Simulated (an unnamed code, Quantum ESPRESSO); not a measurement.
# Thickness dependence of honeycomb GeS, part 2 of 7

Aim: screening, gap and ionisation potential of honeycomb GeS against the number of layers.

Quantum ESPRESSO 7.5; plane-wave DFT, RPBE, GBRV ultrasoft pseudopotentials made under PBE; geometry by the unnamed code with PAW datasets.

So far. Step 2 (Relaxation with the unnamed code, 1 layer): Little changed from the start: no atom moved by 0.005 Å and no cell edge by 0.1 %.

### Step 3. Ground state, 1 layer: no field

The zero-field run is the reference. tefield and dipfield are on already, so that all runs share k-points and boundary.

Level of this step: plane-wave DFT, RPBE, GBRV ultrasoft pseudopotentials made under PBE (Quantum ESPRESSO 7.5). input_dft overrides the functional of the files.

Input file n1.f0.in:

```
&control
  prefix = 'n1.f0'
  outdir = './out'
  pseudo_dir = './pseudo'
  calculation = 'scf'
  tprnfor = .true.
  tefield = .true.
  dipfield = .true.
/
&system
  ibrav = 0
  nat = 2
  ntyp = 2
  ecutwfc = 40
  ecutrho = 200
  input_dft = 'rpbe'
  occupations = 'smearing'
  smearing = 'fd'
  degauss = 0.004
  edir = 3
  emaxpos = 0.97
  eopreg = 0.04
  eamp = 0.0
  nbnd = 14
/
&electrons
  conv_thr = 1e-09
  mixing_beta = 0.4
  electron_maxstep = 120
  mixing_mode = 'plain'
/
ATOMIC_SPECIES
  S   32.0600  s_pbe_v1.4.uspp.F.UPF
  Ge  72.6300  ge_pbe_v1.4.uspp.F.UPF
CELL_PARAMETERS angstrom
  3.49056634230638 0.00000000000000 0.00000000000000
  -1.74528317115319 3.02291912603225 0.00000000000000
  0.00000000000000 0.00000000000000 18.36000000000000
ATOMIC_POSITIONS crystal
  S   0.666666666667 0.333333333333 0.463102257119
  Ge  0.333333333333 0.666666666667 0.536897742881
K_POINTS automatic
  12 12 1 0 0 0
```

Launch:

```sh
> OMP_NUM_THREADS=1 mpirun -n 4 pw.x -nk 4 -in n1.f0.in > n1.f0.out
```

The program printed:

```text
Program PWSCF v.7.5 starts
[citation notice left out]

     Parallel version (MPI & OpenMP), running on       4 processor cores
     Number of MPI processes:                 4
     Threads/MPI process:                     1

     MPI processes distributed on     1 nodes
[...]
Current dimensions of program PWSCF are:
     Max number of different atomic species (ntypx) = 10
     Max number of k-points (npk) =  40000
     Max angular momentum in pseudopotentials (lmaxx) =  4
     Presently no symmetry can be used with electric field

     IMPORTANT: XC functional enforced from input :
     Exchange-correlation= RPBE
                           (   1   4  44   4   0   0   0)
     Any further DFT definition will be discarded
     Please, verify this is what you really want

     K-points division:     npool     =       4
     Subspace diagonalization in iterative solution of the eigenvalue problem:
     a serial algorithm will be used

     G-vector sticks info
     --------------------
     sticks:   dense  smooth     PW     G-vecs:    dense   smooth      PW
     Sum         595     475    163                62455    44677    8547

     Using Slab Decomposition

     bravais-lattice index     =            0
     lattice parameter (alat)  =       6.5962  a.u.
     unit-cell volume          =    1307.3495 (a.u.)^3
     number of atoms/cell      =            2
     number of atomic types    =            2
     number of electrons       =        20.00
     number of Kohn-Sham states=           14
     kinetic-energy cutoff     =      40.0000  Ry
     charge density cutoff     =     200.0000  Ry
     scf convergence threshold =      1.0E-09
     mixing beta               =       0.4000
     number of iterations used =            8  plain     mixing
     Exchange-correlation= RPBE
                           (   1   4  44   4   0   0   0)

     celldm(1)=   6.596214  celldm(2)=   0.000000  celldm(3)=   0.000000
     celldm(4)=   0.000000  celldm(5)=   0.000000  celldm(6)=   0.000000

     crystal axes: (cart. coord. in units of alat)
               a(1) = (   1.000000   0.000000   0.000000 )
               a(2) = (  -0.500000   0.866025   0.000000 )
               a(3) = (   0.000000   0.000000   5.259891 )

     reciprocal axes: (cart. coord. in units 2 pi/alat)
               b(1) = (  1.000000  0.577350 -0.000000 )
               b(2) = (  0.000000  1.154701  0.000000 )
               b(3) = (  0.000000 -0.000000  0.190118 )

     PseudoPot. # 1 for S  read from file:
     ./pseudo/s_pbe_v1.4.uspp.F.UPF
     Pseudo is Ultrasoft + core correction, Zval =  6.0
     Generated by new atomic code, or converted to UPF format
     Using radial grid of  907 points,  6 beta functions with:
                l(1) =   0
                l(2) =   0
                l(3) =   1
                l(4) =   1
                l(5) =   2
                l(6) =   2
     Q(r) pseudized with  8 coefficients,  rinner =    1.300   1.300   1.300
                                                       1.300   1.300

     PseudoPot. # 2 for Ge read from file:
     ./pseudo/ge_pbe_v1.4.uspp.F.UPF
     Pseudo is Ultrasoft + core correction, Zval = 14.0
     Generated by new atomic code, or converted to UPF format
     Using radial grid of  873 points,  6 beta functions with:
                l(1) =   0
                l(2) =   0
                l(3) =   1
                l(4) =   1
                l(5) =   2
                l(6) =   2
     Q(r) pseudized with  8 coefficients,  rinner =    1.400   1.400   1.400
                                                       1.400   1.400

     atomic species   valence    mass     pseudopotential
     S                 6.00    32.06000     S ( 1.00)
     Ge               14.00    72.63000     Ge( 1.00)

     No symmetry found

   Cartesian axes

     site n.     atom                  positions (alat units)
         1        S      tau(   1) = (   0.5000000   0.2886751   2.4358676  )
         2        Ge     tau(   2) = (  -0.0000000   0.5773503   2.8240238  )

     number of k points=    74  Fermi-Dirac smearing, width (Ry)=  0.0040
                       cart. coord. in units 2pi/alat
        k(    1) = (   0.0000000   0.0000000   0.0000000), wk =   0.0138889
        k(    2) = (   0.0000000   0.0962250   0.0000000), wk =   0.0277778
        k(    3) = (   0.0000000   0.1924501   0.0000000), wk =   0.0277778
        k(    4) = (   0.0000000   0.2886751   0.0000000), wk =   0.0277778
        k(    5) = (   0.0000000   0.3849002   0.0000000), wk =   0.0277778
        k(    6) = (   0.0000000   0.4811252   0.0000000), wk =   0.0277778
        k(    7) = (   0.0000000  -0.5773503   0.0000000), wk =   0.0138889
        k(    8) = (   0.0833333   0.0481125   0.0000000), wk =   0.0277778
        k(    9) = (   0.0833333   0.1443376   0.0000000), wk =   0.0277778
        k(   10) = (   0.0833333   0.2405626   0.0000000), wk =   0.0277778
[...]
k(   74) = (  -0.5000000  -0.8660254   0.0000000), wk =   0.0138889

     Dense  grid:    62455 G-vectors     FFT dimensions: (  30,  30, 160)

     Smooth grid:    44677 G-vectors     FFT dimensions: (  27,  27, 144)

     Initial potential from superposition of free atoms

     starting charge      19.9991, renormalised to      20.0000

     negative rho (up, down):  1.974E-04 0.000E+00

     Adding external electric field

     Computed dipole along edir(3) :
        Dipole                0.0006 Ry au,          0.0015 Debye
        Dipole field          0.0000 Ry au,

        Potential amp.       -0.0004 Ry
        Total length         33.3076 bohr

     Starting wfcs are   13 randomized atomic wfcs +    1 random wfcs

     Self-consistent Calculation

     iteration #  1     ecut=    40.00 Ry     beta= 0.40
     Davidson diagonalization with overlap
     ethr =  1.00E-02,  avg # of iterations =  5.3

     Threshold (ethr) on eigenvalues was too large:
     Diagonalizing with lowered threshold

     Davidson diagonalization with overlap
     ethr =  4.84E-04,  avg # of iterations =  1.8

     negative rho (up, down):  9.436E-05 0.000E+00

     Adding external electric field

     Computed dipole along edir(3) :
        Dipole                0.3293 Ry au,          0.8370 Debye
        Dipole field          0.0032 Ry au,

        Potential amp.       -0.2108 Ry
        Total length         33.3076 bohr

     total energy              =    -237.90369355 Ry
     estimated scf accuracy    <       0.09622311 Ry

     iteration #  2     ecut=    40.00 Ry     beta= 0.40
[...]
negative rho (up, down):  7.238E-05 0.000E+00

[...]
Dipole                0.0407 Ry au,          0.1034 Debye
[...]
total energy              =    -237.90620323 Ry
     estimated scf accuracy    <       0.18471371 Ry

     iteration #  3     ecut=    40.00 Ry     beta= 0.40
[...]
negative rho (up, down):  1.591E-05 0.000E+00

[...]
Dipole                0.0685 Ry au,          0.1741 Debye
[...]
total energy              =    -237.93157834 Ry
     estimated scf accuracy    <       0.00753597 Ry

     iteration #  4     ecut=    40.00 Ry     beta= 0.40
[...]
negative rho (up, down):  3.893E-05 0.000E+00

[...]
Dipole                0.0843 Ry au,          0.2144 Debye
[...]
total energy              =    -237.93234583 Ry
     estimated scf accuracy    <       0.00058207 Ry

     iteration #  5     ecut=    40.00 Ry     beta= 0.40
[...]
negative rho (up, down):  3.932E-05 0.000E+00

[...]
Dipole                0.0833 Ry au,          0.2118 Debye
[...]
total energy              =    -237.93240590 Ry
     estimated scf accuracy    <       0.00004000 Ry

     iteration #  6     ecut=    40.00 Ry     beta= 0.40
[...]
negative rho (up, down):  3.798E-05 0.000E+00

[...]
Dipole                0.0816 Ry au,          0.2074 Debye
[...]
total energy              =    -237.93241242 Ry
     estimated scf accuracy    <       0.00000428 Ry

     iteration #  7     ecut=    40.00 Ry     beta= 0.40
[...]
negative rho (up, down):  3.916E-05 0.000E+00

[...]
Dipole                0.0815 Ry au,          0.2071 Debye
[...]
total energy              =    -237.93241368 Ry
     estimated scf accuracy    <       0.00000053 Ry

     iteration #  8     ecut=    40.00 Ry     beta= 0.40
[...]
negative rho (up, down):  4.054E-05 0.000E+00

[...]
Dipole                0.0816 Ry au,          0.2074 Debye
[...]
total energy              =    -237.93241385 Ry
     estimated scf accuracy    <       0.00000007 Ry

     iteration #  9     ecut=    40.00 Ry     beta= 0.40
[...]
negative rho (up, down):  4.167E-05 0.000E+00

[...]
Dipole                0.0815 Ry au,          0.2073 Debye
[...]
total energy              =    -237.93241388 Ry
     estimated scf accuracy    <       0.00000001 Ry

     iteration # 10     ecut=    40.00 Ry     beta= 0.40
[...]
negative rho (up, down):  4.246E-05 0.000E+00

[...]
Dipole                0.0816 Ry au,          0.2073 Debye
[...]
total energy              =    -237.93241386 Ry
     estimated scf accuracy    <          1.5E-09 Ry

     iteration # 11     ecut=    40.00 Ry     beta= 0.40
[...]
negative rho (up, down):  4.379E-05 0.000E+00

[...]
Dipole                0.0816 Ry au,          0.2074 Debye
[...]
End of self-consistent calculation

          k = 0.0000 0.0000 0.0000 (  5649 PWs)   bands (ev):

   -26.9262 -26.9262 -26.8630 -26.8630 -26.8517 -16.8557  -9.5103  -3.8007
    -3.8007  -3.6500  -0.2689   1.8406   1.8406   1.9652

          k = 0.0000 0.0962 0.0000 (  5621 PWs)   bands (ev):

   -26.9267 -26.9247 -26.8641 -26.8632 -26.8507 -16.7743  -9.4765  -4.3848
    -3.9233  -3.5592   0.0689   1.5972   1.9619   2.1138

          k = 0.0000 0.1925 0.0000 (  5607 PWs)   bands (ev):

   -26.9281 -26.9206 -26.8669 -26.8638 -26.8481 -16.5368  -9.4172  -5.4252
    -4.2254  -3.4528   0.0826   1.5891   2.2030   2.5214

          k = 0.0000 0.2887 0.0000 (  5582 PWs)   bands (ev):

   -26.9301 -26.9149 -26.8707 -26.8645 -26.8446 -16.1664  -9.4872  -6.2909
    -4.5809  -3.4045  -0.4539   1.7489   2.3516   2.9713

          k = 0.0000 0.3849 0.0000 (  5568 PWs)   bands (ev):

   -26.9323 -26.9092 -26.8743 -26.8652 -26.8410 -15.7170  -9.8785  -6.6057
    -4.8902  -3.5832  -0.7880   1.4213   2.3539   3.5771

          k = 0.0000 0.4811 0.0000 (  5584 PWs)   bands (ev):

   -26.9341 -26.9051 -26.8768 -26.8657 -26.8383 -15.3044 -10.4148  -6.4626
    -5.0948  -3.9766  -0.7971   1.0175   2.2991   3.9600

[...]
the Fermi energy is    -2.1755 ev

!    total energy              =    -237.93241384 Ry
     estimated scf accuracy    <          7.7E-11 Ry
     smearing contrib. (-TS)   =      -0.00000000 Ry
     internal energy E=F+TS    =    -237.93241384 Ry

     The total energy is F=E-TS. E is the sum of the following terms:
     one-electron contribution =    -693.56924126 Ry
     hartree contribution      =     355.44433837 Ry
     xc contribution           =     -66.81495911 Ry
     ewald contribution        =     167.00738416 Ry
     electric field correction =       0.00006400 Ry

     convergence has been achieved in  11 iterations

     negative rho (up, down):  4.379E-05 0.000E+00

     Forces acting on atoms (cartesian axes, Ry/au):

     atom    1 type  1   force =    -0.00000002   -0.00000000   -0.00464616
     atom    2 type  2   force =     0.00000002    0.00000000    0.00464616

     Total force =     0.006571     Total SCF correction =     0.000027

[...]
=------------------------------------------------------------------------------=
   JOB DONE.
=------------------------------------------------------------------------------=
[...]
[key lines of the parts left out:]
Dipole field          0.0008 Ry au,
```

Numbers from this step:

| Property | Result |
| --- | --- |
| free energy | -3237.2354 eV |
| Fermi energy | -2.175 eV |
| dipole along the normal | 0.04318 e·Å |
| valence top, on the run's zero | -3.377 eV |
| conduction bottom, on the run's zero | -0.7971 eV |
| gap by band count | 2.580 eV |

The run needed 11 iterations to bring the estimated error under 1e-09 Ry; the largest force on any atom, held or free, is 0.12 eV/Å.

### Step 4. Potential by pp.x, 1 layer

The vacuum level is read from the electrostatic potential (plot_num = 11), averaged over planes.

Input file n1.f0.pot.in:

```
&inputpp
  prefix = 'n1.f0'
  outdir = './out'
  filplot = 'n1.f0.pot.dat'
  plot_num = 11
/
```

Launch:

```sh
> OMP_NUM_THREADS=1 mpirun -n 4 pp.x -in n1.f0.pot.in > n1.f0.pot.out
```

The program printed:

```text
[banner, memory and clock lines left out]
Program POST-PROC v.7.5 starts

          URL

     ./out/n1.f0.save/

     IMPORTANT: XC functional enforced from input :
     Exchange-correlation= RPBE
                           (   1   4  44   4   0   0   0)
     Any further DFT definition will be discarded
     Please, verify this is what you really want

     negative rho (up, down):  4.379E-05 0.000E+00

     Adding external electric field

     Computed dipole along edir(3) :
        Dipole                0.0816 Ry au,          0.2074 Debye
        Dipole field          0.0008 Ry au,

        Potential amp.       -0.0522 Ry
        Total length         33.3076 bohr

     Calling punch_plot, plot_num =  11

     Adding external electric field

     Computed dipole along edir(3) :
        Dipole                0.0816 Ry au,          0.2074 Debye
        Dipole field          0.0008 Ry au,

        Potential amp.       -0.0522 Ry
        Total length         33.3076 bohr

     Writing data to file  n1.f0.pot.dat
     Message from routine chdens:
     namelist plot not found or invalid, exiting

Note: The following floating-point exceptions are signalling: IEEE_UNDERFLOW_FLAG
Note: The following floating-point exceptions are signalling: IEEE_UNDERFLOW_FLAG
Note: The following floating-point exceptions are signalling: IEEE_UNDERFLOW_FLAG
```

Numbers from this step:

- slope of the potential above: 8.42e-5 eV/Å
- upper vacuum line continued to the top atoms, over the valence top: 5.731 eV
- slope of the potential below: -1.31e-5 eV/Å
- lower vacuum line continued to the bottom atoms, over the valence top: 6.472 eV
- vacuum level at the upper face over the valence top of the mesh: 5.732 eV
- vacuum level at the lower face over the valence top of the mesh: 6.472 eV

Electrostatic potential energy of an electron, with the sawtooth; zero at the highest filled level of the SCF mesh. Table of potential energy, planar mean by z:

z (Å), potential energy, planar mean (eV) and a bar from the least value:
```
      0.0        6.3 ##############################
      0.5        6.5 ##############################
      1.0        6.5 ##############################
      1.5        6.5 ##############################
      2.0        6.5 ##############################
      2.5        6.5 ##############################
      3.0        6.5 ##############################
      3.5        6.5 ##############################
      4.0        6.5 ##############################
      4.5        6.5 ##############################
      5.0        6.5 ##############################
      5.5        6.5 ##############################
      6.0        6.5 ##############################
      6.5        6.4 ##############################
      7.0        6.1 #############################
      7.5        4.6 ###########################
      8.0       -2.1 ###############
      8.5      -10.1 
      9.0       -6.3 #######
      9.5       -6.9 ######
     10.0       -7.0 ######
     10.5       -1.6 ###############
     11.0        3.7 #########################
     11.5        5.2 ############################
     12.0        5.6 ############################
     12.5        5.7 #############################
     13.0        5.7 #############################
     13.5        5.7 #############################
     14.0        5.7 #############################
     14.5        5.7 #############################
     15.0        5.7 #############################
     15.5        5.7 #############################
     16.0        5.7 #############################
     16.5        5.7 #############################
     17.0        5.7 #############################
     17.5        5.7 #############################
     18.0        5.9 #############################
```

### Step 5. Ground state, 1 layer: field 0.1 V/Å

eamp is the field in Hartree atomic units (1 a.u. = 51.42 V/Å). With dipfield on, it is the field in the vacuum beside an isolated sheet. The run starts from the density of the one before.

n1.f1.in, as its differences from the input of step 3:

```diff
@@ -1,3 +1,3 @@
 &control
-  prefix = 'n1.f0'
+  prefix = 'n1.f1'
   outdir = './out'
@@ -22,3 +22,3 @@
   eopreg = 0.04
-  eamp = 0.0
+  eamp = 0.00194469
   nbnd = 14
@@ -30,2 +30,3 @@
   mixing_mode = 'plain'
+  startingpot = 'file'
 /
```

Launch:

```sh
> cp -r out/n1.f0.save out/n1.f1.save
> OMP_NUM_THREADS=1 mpirun -n 4 pw.x -nk 4 -in n1.f1.in > n1.f1.out
```

The program printed:

```text
[banner, memory and clock lines left out]
Program PWSCF v.7.5 starts
[...]
number of electrons       =        20.00
     number of Kohn-Sham states=           14
     kinetic-energy cutoff     =      40.0000  Ry
     charge density cutoff     =     200.0000  Ry
[...]
number of k points=    74  Fermi-Dirac smearing, width (Ry)=  0.0040
[...]
Dense  grid:    62455 G-vectors     FFT dimensions: (  30,  30, 160)
[...]
The initial density is read from file :
[...]
negative rho (up, down):  4.379E-05 0.000E+00
[...]
Starting wfcs are   13 randomized atomic wfcs +    1 random wfcs
[...]
negative rho (up, down):  4.370E-05 0.000E+00
[...]
estimated scf accuracy    <       0.00262072 Ry
[...]
negative rho (up, down):  4.363E-05 0.000E+00
[...]
estimated scf accuracy    <       0.00801227 Ry
[...]
negative rho (up, down):  4.382E-05 0.000E+00
[...]
estimated scf accuracy    <       0.00000381 Ry
[...]
negative rho (up, down):  4.386E-05 0.000E+00
[...]
estimated scf accuracy    <       0.00000134 Ry
[...]
negative rho (up, down):  4.386E-05 0.000E+00
[...]
estimated scf accuracy    <       0.00000011 Ry
[...]
negative rho (up, down):  4.386E-05 0.000E+00
[...]
estimated scf accuracy    <          5.1E-09 Ry
[...]
negative rho (up, down):  4.387E-05 0.000E+00
[...]
estimated scf accuracy    <          5.4E-09 Ry
[...]
negative rho (up, down):  4.387E-05 0.000E+00
[...]
Computed dipole along edir(3) :
        Dipole                0.1230 Ry au,          0.3126 Debye
        Dipole field          0.0012 Ry au,
        E field amplitude [Ha a.u.]:  1.9447E-03
        Potential amp.        0.0508 Ry
        Total length         33.3076 bohr
[...]
the Fermi energy is    -2.1448 ev
!    total energy              =    -237.93281168 Ry
     estimated scf accuracy    <          1.4E-10 Ry
     smearing contrib. (-TS)   =      -0.00000000 Ry
     internal energy E=F+TS    =    -237.93281168 Ry
[...]
one-electron contribution =    -693.55821376 Ry
     hartree contribution      =     355.43427538 Ry
     xc contribution           =     -66.81592450 Ry
     ewald contribution        =     167.00738416 Ry
     electric field correction =      -0.00033296 Ry
     convergence has been achieved in   8 iterations
     negative rho (up, down):  4.387E-05 0.000E+00
[...]
Total force =     0.007513     Total SCF correction =     0.000036
[...]
```

Read from the output:

| Property | Result |
| --- | --- |
| free energy | -3237.2408 eV |
| Fermi energy | -2.145 eV |
| dipole along the normal | 0.06508 e·Å |
| valence top, on the run's zero | -3.346 eV |
| conduction bottom, on the run's zero | -0.7657 eV |

### Step 6. Potential by pp.x, 1 layer

Input file n1.f1.pot.in:

```
&inputpp
  prefix = 'n1.f1'
  outdir = './out'
  filplot = 'n1.f1.pot.dat'
  plot_num = 11
/
```

Launch:

```sh
> OMP_NUM_THREADS=1 mpirun -n 4 pp.x -in n1.f1.pot.in > n1.f1.pot.out
```

Read from the output:

| Property | Result |
| --- | --- |
| slope of the potential above | 0.1001 eV/Å |
| upper vacuum line continued to the top atoms, over the valence top | 5.591 eV |
| slope of the potential below | 0.09998 eV/Å |
| lower vacuum line continued to the bottom atoms, over the valence top | 6.572 eV |

The slope in the vacuum is 0.100 eV/Å for an applied 0.10 V/Å, as it should be.

[end of part 2 of 7]

[Logs are printed without paths, hosts, clocks, repeated set-up lines and the standing remarks that a program may print on its own settings, such as how far it seeks lower states.]

[Hosts, paths, dates, database ids (printed as entryN), source tags and the programs' standing remarks are cut or masked in the printed files.]

[Maps of the electrostatic potential energy from the unnamed code leave out the sawtooth potential of an applied field or a dipole correction, so their vacuum need not be flat; planar profiles and work functions include it.]
